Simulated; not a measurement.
# Spin valve V(110) / 4 Fe(110) / 4 V(110) / 4 Fe(110) / V(110) and its spacer series

Aim: conductance with parallel and antiparallel films against the spacer's thickness, first V(110) / 4 Fe(110) / 4 V(110) / 4 Fe(110) / V(110).

Method: plane-wave DFT, PBE, PAW files, collinear spin; ballistic transport by layer matching (Landauer), zero bias; PAW set soft_1.

Most raw output is cut from this account.

In doubt: warnings of the run leave room for a lower electronic state (step 3), so energies may not be the lowest and differences between runs may mislead.

### Step 1. The structure

The cell holds 20 atoms: 12 V and 8 Fe. Cell: a = 2.621 Å, b = 2.621 Å, c = 40.227 Å, α = 90.0°, β = 90.0°, γ = 109.5°. It derives from V and Fe. Regions: lead, 8 atoms (8 V); films, 12 atoms (8 Fe and 4 V). The structure is stacked along c, and the current runs across the ab planes.

### Step 2. Parallel, 4-layer spacer

Two magnetic films with parallel starting moments sit in the lead. A narrow smearing and a dense mesh are used since the coupling energy is a small difference of large numbers. Energies from -0.27 to 0.27 eV in steps of 0.036 eV cover the slope of the Fermi function at 300 K, so the program can form a conductance.

The input, input.yaml:

```yaml
crystal:
  lattice:
    - [1.513, -2.1397051199, 0.0]
    - [1.513, 2.1397051199, 0.0]
    - [0.0, 0.0, 40.2274661091]
  atoms:
    - { symbol: V, position: [0.0, 0.0, 0.026595077] }
    - { symbol: V, position: [0.5, 0.5, 0.0797852311] }
    - { symbol: V, position: [0.0, 0.0, 0.1329753852] }
    - { symbol: V, position: [0.5, 0.5, 0.1861655392] }
    - { symbol: Fe, position: [0.0, 0.0, 0.2353680007], spin: 3.0 }
    - { symbol: Fe, position: [0.5, 0.5, 0.2805827696], spin: 3.0 }
    - { symbol: Fe, position: [0.0, 0.0, 0.3257975385], spin: 3.0 }
    - { symbol: Fe, position: [0.5, 0.5, 0.3710123074], spin: 3.0 }
    - { symbol: V, position: [0.0, 0.0, 0.4202147689] }
    - { symbol: V, position: [0.5, 0.5, 0.473404923] }
    - { symbol: V, position: [0.0, 0.0, 0.526595077] }
    - { symbol: V, position: [0.5, 0.5, 0.5797852311] }
    - { symbol: Fe, position: [0.0, 0.0, 0.6289876926], spin: 3.0 }
    - { symbol: Fe, position: [0.5, 0.5, 0.6742024615], spin: 3.0 }
    - { symbol: Fe, position: [0.0, 0.0, 0.7194172304], spin: 3.0 }
    - { symbol: Fe, position: [0.5, 0.5, 0.7646319993], spin: 3.0 }
    - { symbol: V, position: [0.0, 0.0, 0.8138344608] }
    - { symbol: V, position: [0.5, 0.5, 0.8670246148] }
    - { symbol: V, position: [0.0, 0.0, 0.9202147689] }
    - { symbol: V, position: [0.5, 0.5, 0.973404923] }
magnetization:
  spin_polarized: true
kpoints:
  mp_grid: { grid: [17, 17, 1] }
hamiltonian:
  xc: pbe
  pseudopotentials: { kind: paw, paw: { folder: soft_1 } }
scf:
  occupations: { method: fermi_dirac, width: 0.05 }
output:
  transmission:
    leads: [[0, 1]]
    kmesh: [20, 20]
    e_range: [-0.27, 0.27]
    de: 0.036
  write_potential: true
  write_density: true
  volumetric_format: npy
```

On the command line:

```bash
dft run input.yaml --threads 8 --pin off --max-ram 15360MiB --backend cpu --events-out ev --progress --plain --runs-dir out
```

Wall time 7.1 min (8 threads of Intel Xeon at 2.70GHz, shared host); peak memory 6 GiB; 46 min of CPU time.

Numbers from this step:

```yaml
free_energy: -70792.7488 eV
energy_at_zero_smearing: -70792.6379 eV
fermi_energy: 16.66 eV
magnetization: 15.19 μB
absolute_magnetization: 20.32 μB
cell_area: 6.475 Å²
step_of_the_lead_s_potential: 7.9 meV
ballistic_conductance_of_the_lead: 2.04e15 S/m²
estimated_errors_of_the_lead_s_conductance: 0, 7.6, 0.7 % (band edges, k-mesh, distance from neutral)
lead_conductance_per_cell: 1.701 G₀
conductance_of_the_junction: 5.32e14 S/m²
junction_conductance_per_cell: 0.4442 G₀
estimated_errors_of_the_junction_s_conductance: 0, 0.7, 9.9, 19.7, 0.5 % (energy step, band edges, k-mesh, leads' steps, distance from neutral)
area_resistance_that_the_stack_adds_contact_term_taken_off_spin_by_spin: 1.342 fΩ m²
```

Per spin. The transmission, zone mean by energy, zero at the Fermi level:

| energy (eV) | T up | T down |
| --- | --- | --- |
| -0.270 | 0.282 | 0.589 |
| -0.234 | 0.279 | 0.664 |
| -0.198 | 0.271 | 0.678 |
| -0.162 | 0.259 | 0.646 |
| -0.126 | 0.340 | 0.603 |
| -0.090 | 0.317 | 0.596 |
| -0.054 | 0.313 | 0.608 |
| -0.018 | 0.336 | 0.582 |
| 0.018 | 0.336 | 0.542 |
| 0.054 | 0.322 | 0.525 |
| 0.090 | 0.281 | 0.480 |
| 0.126 | 0.281 | 0.453 |
| 0.162 | 0.246 | 0.436 |
| 0.198 | 0.230 | 0.414 |
| 0.234 | 0.247 | 0.422 |
| 0.270 | 0.236 | 0.390 |

Per spin. Table of open channels, zone mean by energy, zero at the Fermi level:

| energy (eV) | lead up | lead down |
| --- | --- | --- |
| -0.270 | 1.81 | 1.84 |
| -0.234 | 1.98 | 2.00 |
| -0.198 | 2.04 | 2.02 |
| -0.162 | 1.98 | 1.95 |
| -0.126 | 1.94 | 1.92 |
| -0.090 | 1.81 | 1.82 |
| -0.054 | 1.82 | 1.83 |
| -0.018 | 1.79 | 1.76 |
| 0.018 | 1.68 | 1.62 |
| 0.054 | 1.54 | 1.54 |
| 0.090 | 1.51 | 1.51 |
| 0.126 | 1.48 | 1.48 |
| 0.162 | 1.47 | 1.45 |
| 0.198 | 1.41 | 1.41 |
| 0.234 | 1.38 | 1.36 |
| 0.270 | 1.35 | 1.37 |

Transmission over k1 and k2. At -0.0180 eV from the Fermi level (the log's summary may quote the solved energy on the other side of it), spin up.

log10 of the mean of each cell. Values, 12 rows by 16 columns:
```
-0.7 -0.1 -0.3 -0.5 -0.9 -0.8 -0.7  0.0 -0.1 -0.5 -0.7 -0.9 -2.0 -2.8 -4.4 -2.8
-1.6 -0.3  0.0  0.0 -0.8 -0.4 -0.4 -1.0 -0.2 -0.3 -0.2 -0.6 -2.2 -2.8 -3.8 -3.2
-1.5 -0.7 -0.4 -0.2 -0.1 -0.3 -0.9 -0.8 -0.9 -0.3 -0.3 -0.2 -0.4 -1.9 -2.4 -2.1
-1.5 -0.8 -0.4 -0.6 -0.2 -0.3 -0.6 -0.4 -0.5 -2.1 -1.6 -0.3 -0.3 -0.3 -0.8 -0.9
-0.4 -0.3 -0.4 -0.9 -0.8 -0.5 -1.1 -0.7 -0.4 -0.7 -1.3 -1.8 -0.4 -0.2 -0.3 -0.7
 0.2  0.0 -0.2 -1.0 -0.9 -0.4 -0.3 -0.4  0.0 -0.2 -0.4 -0.9 -0.5 -0.4 -0.1 -0.1
-0.2 -0.5 -0.3 -0.4 -0.3 -2.1 -1.1 -0.3 -0.3 -1.4 -0.4 -0.6 -0.8 -3.2 -0.4  0.0
-1.1 -0.9 -0.3 -0.1 -0.5 -0.9 -1.5 -1.5 -0.2 -0.4 -1.0 -0.3 -0.5 -0.4 -0.4 -1.2
-1.2 -1.2 -2.0 -0.9 -0.1 -0.3 -1.0 -0.3 -1.3 -0.7 -0.6 -0.1 -0.1 -0.7 -0.7 -0.9
-2.2 -2.8 -3.5 -2.3 -1.2 -0.3 -0.1 -0.4 -0.5 -3.2 -0.4 -0.8 -0.3  0.0  0.0 -0.7
-1.7 -3.4 -4.6 -2.9 -1.7 -0.9 -0.3 -0.4  0.0 -0.2 -0.5 -0.5 -0.7 -0.1 -0.1 -0.2
-0.3 -1.4 -2.8 -2.2 -1.3 -1.1 -0.9 -0.2  0.2 -0.1 -1.2 -1.4 -1.3 -2.3 -0.9 -0.4
```
Columns: k1 (b1) from -0.5 to 0.45; rows upwards: k2 (b2) from -0.5 to 0.45.

Open channels over k1 and k2. At -0.0180 eV from the Fermi level (the log's summary may quote the solved energy on the other side of it), spin up.

Values, 12 rows by 16 columns, each cell a mean:
```
2.00 2.00 2.00 1.20 1.00 0.60 1.20 2.00 2.00 2.00 2.60 1.40 1.00 1.40 2.00 2.00
1.80 1.80 1.92 1.68 1.00 1.24 0.88 1.36 1.92 1.92 2.52 1.32 1.00 1.08 1.56 1.80
1.00 1.00 1.24 1.08 1.60 2.24 2.72 1.44 1.84 1.36 1.60 1.12 1.00 1.00 1.00 1.00
1.24 0.60 1.08 1.40 2.72 2.48 2.48 2.40 2.40 2.40 2.16 2.00 1.32 1.32 1.80 1.80
1.92 1.60 1.12 0.48 3.32 2.44 2.92 3.00 3.00 3.00 2.88 2.16 1.76 1.60 2.44 2.20
2.00 2.00 2.00 1.36 2.00 2.40 3.00 3.00 3.00 3.00 3.00 2.20 1.84 1.52 2.00 2.00
2.00 2.00 2.24 0.80 2.00 2.40 3.00 3.00 3.00 3.00 3.00 2.20 2.24 0.48 1.68 2.00
1.92 2.40 2.52 1.32 1.84 2.08 2.56 2.80 2.80 2.80 2.56 2.56 3.16 1.40 0.92 0.60
1.00 1.00 1.00 1.00 1.08 1.64 2.00 2.00 2.00 2.48 3.44 2.32 1.80 1.00 1.00 1.00
1.40 1.40 1.16 1.00 1.00 1.32 1.80 1.00 1.76 0.48 1.20 1.20 1.08 1.64 1.64 1.40
2.00 2.00 1.88 1.16 1.00 1.80 2.52 2.04 2.00 1.84 0.88 0.88 1.04 1.52 2.00 2.00
2.00 2.00 2.00 1.20 1.00 1.56 2.16 2.00 2.00 2.00 1.52 1.04 1.00 1.40 2.00 2.00
```
Columns: k1 (b1) from -0.5 to 0.45; rows upwards: k2 (b2) from -0.5 to 0.45.

The lead's potential steps by 7.9 meV from period to period, small in itself. The program estimates the junction's conductance to 9.9 % from the k-mesh, 0.5 % from the leads' distance from neutral and 20 % from their steps.

By hand: 1/G − 1/G_lead = 1/0.5316 − 1/2.036 = 1.39 fΩ m² with G in 10¹⁵ S/m²; the program, which takes the two spins apart, gives 1.34.

### Step 3. Antiparallel, 4-layer spacer, alignment antiparallel

The second film's moments are reversed.

input.yaml, as its differences from that of step 2:

```diff
@@ -18,6 +18,6 @@
     - { symbol: V, position: [0.5, 0.5, 0.5797852311] }
-    - { symbol: Fe, position: [0.0, 0.0, 0.6289876926], spin: 3.0 }
-    - { symbol: Fe, position: [0.5, 0.5, 0.6742024615], spin: 3.0 }
-    - { symbol: Fe, position: [0.0, 0.0, 0.7194172304], spin: 3.0 }
-    - { symbol: Fe, position: [0.5, 0.5, 0.7646319993], spin: 3.0 }
+    - { symbol: Fe, position: [0.0, 0.0, 0.6289876926], spin: -3.0 }
+    - { symbol: Fe, position: [0.5, 0.5, 0.6742024615], spin: -3.0 }
+    - { symbol: Fe, position: [0.0, 0.0, 0.7194172304], spin: -3.0 }
+    - { symbol: Fe, position: [0.5, 0.5, 0.7646319993], spin: -3.0 }
     - { symbol: V, position: [0.0, 0.0, 0.8138344608] }
@@ -44 +44,2 @@
   volumetric_format: npy
+  elf: true
```

Run time: 9.5 min. Hardware: 8 threads; peak memory 6.4 GiB.

This step gave:

```yaml
free_energy: -70792.7394 eV
energy_at_zero_smearing: -70792.6268 eV
absolute_magnetization: 20.27 μB
step_of_the_lead_s_potential: 9.3 meV
estimated_errors_of_the_lead_s_conductance: 0, 7.6, 0.6 % (band edges, k-mesh, distance from neutral)
lead_conductance_per_cell: 1.702 G₀
conductance_of_the_junction: 2.80e14 S/m²
junction_conductance_per_cell: 0.2336 G₀
estimated_errors_of_the_junction_s_conductance: 0.3, 2.9, 17.1, 18.2, 1 % (energy step, band edges, k-mesh, leads' steps, distance from neutral)
area_resistance_that_the_stack_adds_contact_term_taken_off_spin_by_spin: 3.087 fΩ m²
```

Per spin. The transmission, zone mean by energy, zero at the Fermi level:

| energy (eV) | T up | T down |
| --- | --- | --- |
| -0.270 | 0.240 | 0.239 |
| -0.234 | 0.271 | 0.264 |
| -0.198 | 0.272 | 0.271 |
| -0.162 | 0.253 | 0.253 |
| -0.126 | 0.240 | 0.241 |
| -0.090 | 0.248 | 0.248 |
| -0.054 | 0.268 | 0.267 |
| -0.018 | 0.247 | 0.248 |
| 0.018 | 0.223 | 0.225 |
| 0.054 | 0.209 | 0.210 |
| 0.090 | 0.183 | 0.183 |
| 0.126 | 0.175 | 0.175 |
| 0.162 | 0.165 | 0.165 |
| 0.198 | 0.150 | 0.150 |
| 0.234 | 0.157 | 0.158 |
| 0.270 | 0.146 | 0.146 |

Transmission over k1 and k2. At -0.0180 eV from the Fermi level (the log's summary may quote the solved energy on the other side of it), spin up.

log10 of the mean of each cell. Values, 12 rows by 16 columns:
```
-0.5 -0.2 -0.2 -0.4 -0.5 -1.3 -2.1 -0.6 -0.2 -0.5 -1.4 -1.5 -0.9 -1.4 -2.2 -1.4
-1.0 -0.3 -0.1  0.0 -0.4 -1.0 -1.5 -1.5 -1.5 -1.6 -0.5 -0.5 -1.5 -1.5 -2.4 -1.7
-0.6 -0.5 -0.1 -0.3 -0.8 -0.3 -0.7 -4.7 -5.2 -0.7 -0.2 -0.3 -0.9 -1.1 -1.5 -0.9
-0.8 -1.3 -1.3 -0.6 -0.1 -0.2 -0.7 -1.2 -1.1 -1.3 -1.5 -0.8 -0.4 -0.2 -0.8 -1.6
-1.1 -1.2 -1.5 -1.8 -0.8 -0.9 -1.1 -0.4 -0.2 -0.2 -0.7 -1.6 -0.3 -0.7 -1.0 -0.8
-0.1 -0.3 -1.2 -2.5 -4.4 -1.1 -0.4 -0.1 -0.2 -0.1 -0.4 -1.4 -4.7 -2.2 -1.3 -0.2
-0.6 -0.5 -1.5 -1.5 -0.6 -1.3 -0.3 -0.1 -0.1 -0.2 -0.8 -1.4 -4.4 -3.4 -1.2 -0.7
-1.3 -1.5 -0.6 -0.2 -0.4 -1.2 -1.2 -0.6 -0.6 -0.9 -1.0 -0.3 -0.3 -1.0 -1.5 -1.7
-0.6 -1.0 -1.2 -0.4 -0.8 -0.6 -0.4 -1.0 -4.1 -2.1 -0.4 -0.1 -0.5 -0.6 -0.4 -0.6
-1.1 -1.4 -2.2 -1.0 -0.8 -0.2 -0.5 -1.9 -2.1 -3.4 -1.3 -0.7 -0.4  0.0 -0.1 -0.5
-1.1 -1.9 -2.5 -1.6 -1.1 -1.0 -1.0 -0.8 -0.6 -0.9 -1.8 -1.2 -0.3 -0.1 -0.1 -0.2
-0.4 -0.8 -2.0 -1.0 -0.6 -1.0 -1.9 -0.4  0.0 -0.7 -2.2 -0.8 -0.6 -1.0 -0.6 -0.4
```
Columns: k1 (b1) from -0.5 to 0.45; rows upwards: k2 (b2) from -0.5 to 0.45.

Transmission over k1 and k2. At -0.0180 eV from the Fermi level (the log's summary may quote the solved energy on the other side of it), spin down.

log10 of the mean of each cell. Values, 12 rows by 16 columns:
```
-0.5 -0.2 -0.2 -0.4 -0.5 -1.3 -2.1 -0.6 -0.2 -0.5 -1.4 -1.5 -0.9 -1.4 -2.2 -1.4
-1.0 -0.3 -0.1  0.0 -0.4 -1.0 -1.5 -1.5 -1.5 -1.6 -0.5 -0.5 -1.5 -1.5 -2.4 -1.7
-0.6 -0.5 -0.1 -0.3 -0.8 -0.3 -0.7 -4.5 -5.0 -0.7 -0.2 -0.3 -0.9 -1.1 -1.5 -0.9
-0.8 -1.3 -1.4 -0.6 -0.1 -0.2 -0.7 -1.2 -1.1 -1.3 -1.5 -0.8 -0.4 -0.2 -0.8 -1.6
-1.1 -1.2 -1.6 -1.8 -0.8 -0.9 -1.1 -0.4 -0.2 -0.2 -0.7 -1.6 -0.3 -0.7 -1.0 -0.8
-0.1 -0.3 -1.2 -2.5 -4.4 -1.1 -0.4 -0.1 -0.2 -0.1 -0.4 -1.4 -4.6 -2.2 -1.3 -0.2
-0.6 -0.5 -1.5 -1.5 -0.6 -1.3 -0.3 -0.1 -0.1 -0.2 -0.8 -1.4 -4.2 -3.4 -1.2 -0.7
-1.3 -1.5 -0.6 -0.2 -0.4 -1.2 -1.2 -0.6 -0.6 -0.9 -1.0 -0.3 -0.3 -1.0 -1.5 -1.7
-0.6 -1.0 -1.2 -0.4 -0.8 -0.6 -0.4 -1.0 -4.1 -2.1 -0.4 -0.1 -0.5 -0.6 -0.4 -0.6
-1.1 -1.4 -2.2 -1.0 -0.8 -0.2 -0.5 -1.9 -2.1 -3.4 -1.3 -0.7 -0.4  0.0 -0.1 -0.5
-1.1 -1.9 -2.5 -1.6 -1.1 -1.0 -1.0 -0.8 -0.6 -0.9 -1.8 -1.2 -0.3 -0.1 -0.1 -0.2
-0.4 -0.8 -2.0 -1.0 -0.6 -1.0 -1.9 -0.4  0.0 -0.7 -2.2 -0.8 -0.6 -1.0 -0.6 -0.4
```
Columns: k1 (b1) from -0.5 to 0.45; rows upwards: k2 (b2) from -0.5 to 0.45.

Spin density in the ca plane at fractional y = 0.000, with atoms of V and Fe within 0.2 Å of it.

Values in e/Å³, 5 rows by 16 columns, each cell a mean:
```
-0.1 -0.1  0.0  0.0  0.0  0.0  0.0  0.0 -0.5 -1.3  0.0  0.0 -1.5 -0.5  0.0  0.0
 0.0  0.0  0.0  0.0  0.0  0.0  0.0  0.0  0.0 -0.1  0.0  0.0 -0.1  0.0  0.0  0.0
 0.0  0.0  0.0  0.0  0.0  0.0  0.0  0.0  0.0  0.0  0.0  0.0  0.0  0.0  0.0  0.0
-0.1  0.0  0.0  0.0  0.0  0.0  0.0  0.0 -0.1 -0.3  0.0  0.0 -0.4 -0.1  0.0  0.0
-0.2 -0.1  0.0  0.0  0.0  0.0  0.0  0.0 -0.7 -1.9  0.0  0.0 -2.3 -0.8  0.0  0.0
```
Columns run along c (16.0 Å, from fractional 0.41 to 0.80 of the cell), rows up along a (2.6 Å). Atoms in or near the plane, at fractional coordinates: V at (0.42, 0.00), V at (0.53, 0.00), Fe at (0.63, 0.00), Fe at (0.72, 0.00).

Valence density in the ca plane at fractional y = 0.000, with atoms of V and Fe within 0.2 Å of it. It is the smooth field of the valence electrons, not physical close to the nuclei.

Ten steps, logarithmic in the rise over the least value, from '0' (0 e/Å³) to '9' (27 e/Å³), each cell a mean:
```
57862000000257751000001489720000048973000002
35531000000035530000000256410000025641000000
02210000000012200000000012100000001210000000
00000000000000000000000000000000000000000000
00100000000001000000000001000000000100000000
24420000000024420000000134310000013431000000
47751000000157741000001478620000037862000001
58862000000268861000001599830000159983000002
```
Columns run along c (16.0 Å, from fractional 0.01 to 0.41 of the cell), rows up along a (2.6 Å). Atoms in or near the plane, at fractional coordinates: V at (0.03, 0.00), V at (0.13, 0.00), Fe at (0.24, 0.00), Fe at (0.33, 0.00).

Electrostatic potential energy in the ca plane at fractional y = 0.000, with atoms of V and Fe within 0.2 Å of it. With pseudopotentials it is smooth inside the atoms' cores, unlike the true potential.

Ten even steps from '0' (-37 eV) to '9' (18 eV), each cell a mean:
```
32226999999622237999998300059999840005999996
53348999999853358999999632489999963247999998
87689999999986789999999977899999997789999999
99999999999999999999999999999999999999999999
98899999999998899999999998999999999899999999
74468999999964469999999754689999985458999998
32237999999732238999999410169999951016999997
22225999999622227999998300059999830004999996
```
Columns run along c (16.0 Å, from fractional 0.01 to 0.41 of the cell; values clipped at the 3rd and 97th percentile), rows up along a (2.6 Å). Atoms in or near the plane, at fractional coordinates: V at (0.03, 0.00), V at (0.13, 0.00), Fe at (0.24, 0.00), Fe at (0.33, 0.00).

The conductance of the junction is 2.8e14 S/m², 47 % under the 5.3e14 S/m² of the last finished run.

### Step 4. Magnetoresistance, 4-layer spacer

This step: plane-wave DFT, PBE, PAW files, collinear spin; ballistic transport by layer matching (Landauer), zero bias; (parallel - antiparallel) / antiparallel conductance; PAW set soft_1.

Numbers from this step:

- parallel: 5.32e14
- antiparallel: 2.80e14
- magnetoresistance: 90.17 %

Parallel films pass 0.532 and antiparallel ones 0.280×10¹⁵ S/m², a magnetoresistance of 90 %: one spin passes both films easily only when they are parallel.

### Step 5. Coupling energy, 4-layer spacer

This step: plane-wave DFT, PBE, PAW files, collinear spin; ballistic transport by layer matching (Landauer), zero bias; (E parallel - E antiparallel) / 2A, printed in mJ/m^2; PAW set soft_1.

Numbers from this step:

```yaml
e_parallel_less_e_antiparallel: -0.01113 eV
coupling_of_the_two_films: -13.77 mJ/m²
```

The parallel state lies lower, by 11 meV per cell.

### Step 6. Parallel, 5-layer spacer, spacer layers 5

The spacer grows to 5 layers, parallel moments first.

This step: plane-wave DFT, PBE, PAW files, collinear spin; ballistic transport by layer matching (Landauer), zero bias; PAW set soft_1.

System of this step: V(110) / 4 Fe(110) / 5 V(110) / 4 Fe(110) / V(110). The cell holds 22 atoms: 14 V and 8 Fe. Cell: a = 2.621 Å, b = 2.621 Å, c = 44.507 Å, α = 90.0°, β = 90.0°, γ = 109.5°. It derives from V and Fe. Regions: lead, 9 atoms (9 V); films, 13 atoms (8 Fe and 5 V). The structure is stacked along c, and the current runs across the ab planes.

The input, input.yaml:

```yaml
crystal:
  lattice:
    - [1.513, -2.1397051199, 0.0]
    - [1.513, 2.1397051199, 0.0]
    - [0.0, 0.0, 44.5068763489]
  atoms:
    - { symbol: V, position: [0.0, 0.0, 0.0240379161] }
    - { symbol: V, position: [0.5, 0.5, 0.0721137483] }
    - { symbol: V, position: [0.0, 0.0, 0.1201895805] }
    - { symbol: V, position: [0.5, 0.5, 0.1682654128] }
    - { symbol: Fe, position: [0.0, 0.0, 0.2127369757], spin: 3.0 }
    - { symbol: Fe, position: [0.5, 0.5, 0.2536042693], spin: 3.0 }
    - { symbol: Fe, position: [0.0, 0.0, 0.2944715629], spin: 3.0 }
    - { symbol: Fe, position: [0.5, 0.5, 0.3353388565], spin: 3.0 }
    - { symbol: V, position: [0.0, 0.0, 0.3798104195] }
    - { symbol: V, position: [0.5, 0.5, 0.4278862517] }
    - { symbol: V, position: [0.0, 0.0, 0.4759620839] }
    - { symbol: V, position: [0.5, 0.5, 0.5240379161] }
    - { symbol: V, position: [0.0, 0.0, 0.5721137483] }
    - { symbol: Fe, position: [0.5, 0.5, 0.6165853112], spin: 3.0 }
    - { symbol: Fe, position: [0.0, 0.0, 0.6574526049], spin: 3.0 }
    - { symbol: Fe, position: [0.5, 0.5, 0.6983198985], spin: 3.0 }
    - { symbol: Fe, position: [0.0, 0.0, 0.7391871921], spin: 3.0 }
    - { symbol: V, position: [0.5, 0.5, 0.783658755] }
    - { symbol: V, position: [0.0, 0.0, 0.8317345872] }
    - { symbol: V, position: [0.5, 0.5, 0.8798104195] }
    - { symbol: V, position: [0.0, 0.0, 0.9278862517] }
    - { symbol: V, position: [0.5, 0.5, 0.9759620839] }
magnetization:
  spin_polarized: true
kpoints:
  mp_grid: { grid: [17, 17, 1] }
hamiltonian:
  xc: pbe
  pseudopotentials: { kind: paw, paw: { folder: soft_1 } }
scf:
  occupations: { method: fermi_dirac, width: 0.05 }
output:
  transmission:
    leads: [[0, 1]]
    kmesh: [20, 20]
    e_range: [-0.27, 0.27]
    de: 0.036
  write_potential: true
  write_density: true
  volumetric_format: npy
```

Elapsed: 8.5 min, on 8 threads; peak memory 7.1 GiB; 55 min of CPU time.

This step gave:

- free energy: -76617.5691 eV
- energy at zero smearing: -76617.4411 eV
- Fermi energy: 16.60 eV
- magnetization: 15.14 μB
- absolute magnetization: 20.37 μB
- step of the lead's potential: 4.9 meV
- estimated errors of the lead's conductance: 0, 7.6, 0.7 % (band edges, k-mesh, distance from neutral)
- lead conductance per cell: 1.701 G₀
- conductance of the junction: 5.15e14 S/m²
- junction conductance per cell: 0.4305 G₀
- estimated errors of the junction's conductance: 0.3, 1.1, 10.3, 7.3, 0.7 % (energy step, band edges, k-mesh, leads' steps, distance from neutral)
- area resistance that the stack adds (contact term taken off, spin by spin): 1.405 fΩ m²

Per spin. Transmission, zone mean against energy, zero at the Fermi level:

| energy (eV) | T up | T down |
| --- | --- | --- |
| -0.270 | 0.318 | 0.582 |
| -0.234 | 0.310 | 0.589 |
| -0.198 | 0.328 | 0.627 |
| -0.162 | 0.306 | 0.595 |
| -0.126 | 0.292 | 0.583 |
| -0.090 | 0.302 | 0.606 |
| -0.054 | 0.298 | 0.601 |
| -0.018 | 0.374 | 0.566 |
| 0.018 | 0.317 | 0.518 |
| 0.054 | 0.280 | 0.511 |
| 0.090 | 0.261 | 0.497 |
| 0.126 | 0.256 | 0.463 |
| 0.162 | 0.302 | 0.460 |
| 0.198 | 0.285 | 0.451 |
| 0.234 | 0.274 | 0.429 |
| 0.270 | 0.242 | 0.402 |

The conductance of the junction is 5.2e14 S/m², 1.8 times the 2.8e14 S/m² of the last finished run.

(Continued in part 2 of 2.)

[Logs are printed without paths, hosts, clocks, repeated set-up lines and the standing remarks that a program may print on its own settings, such as how far it seeks lower states.]

[Hosts, paths, dates, database ids (printed as entryN), source tags and the programs' standing remarks are cut or masked in the printed files.]
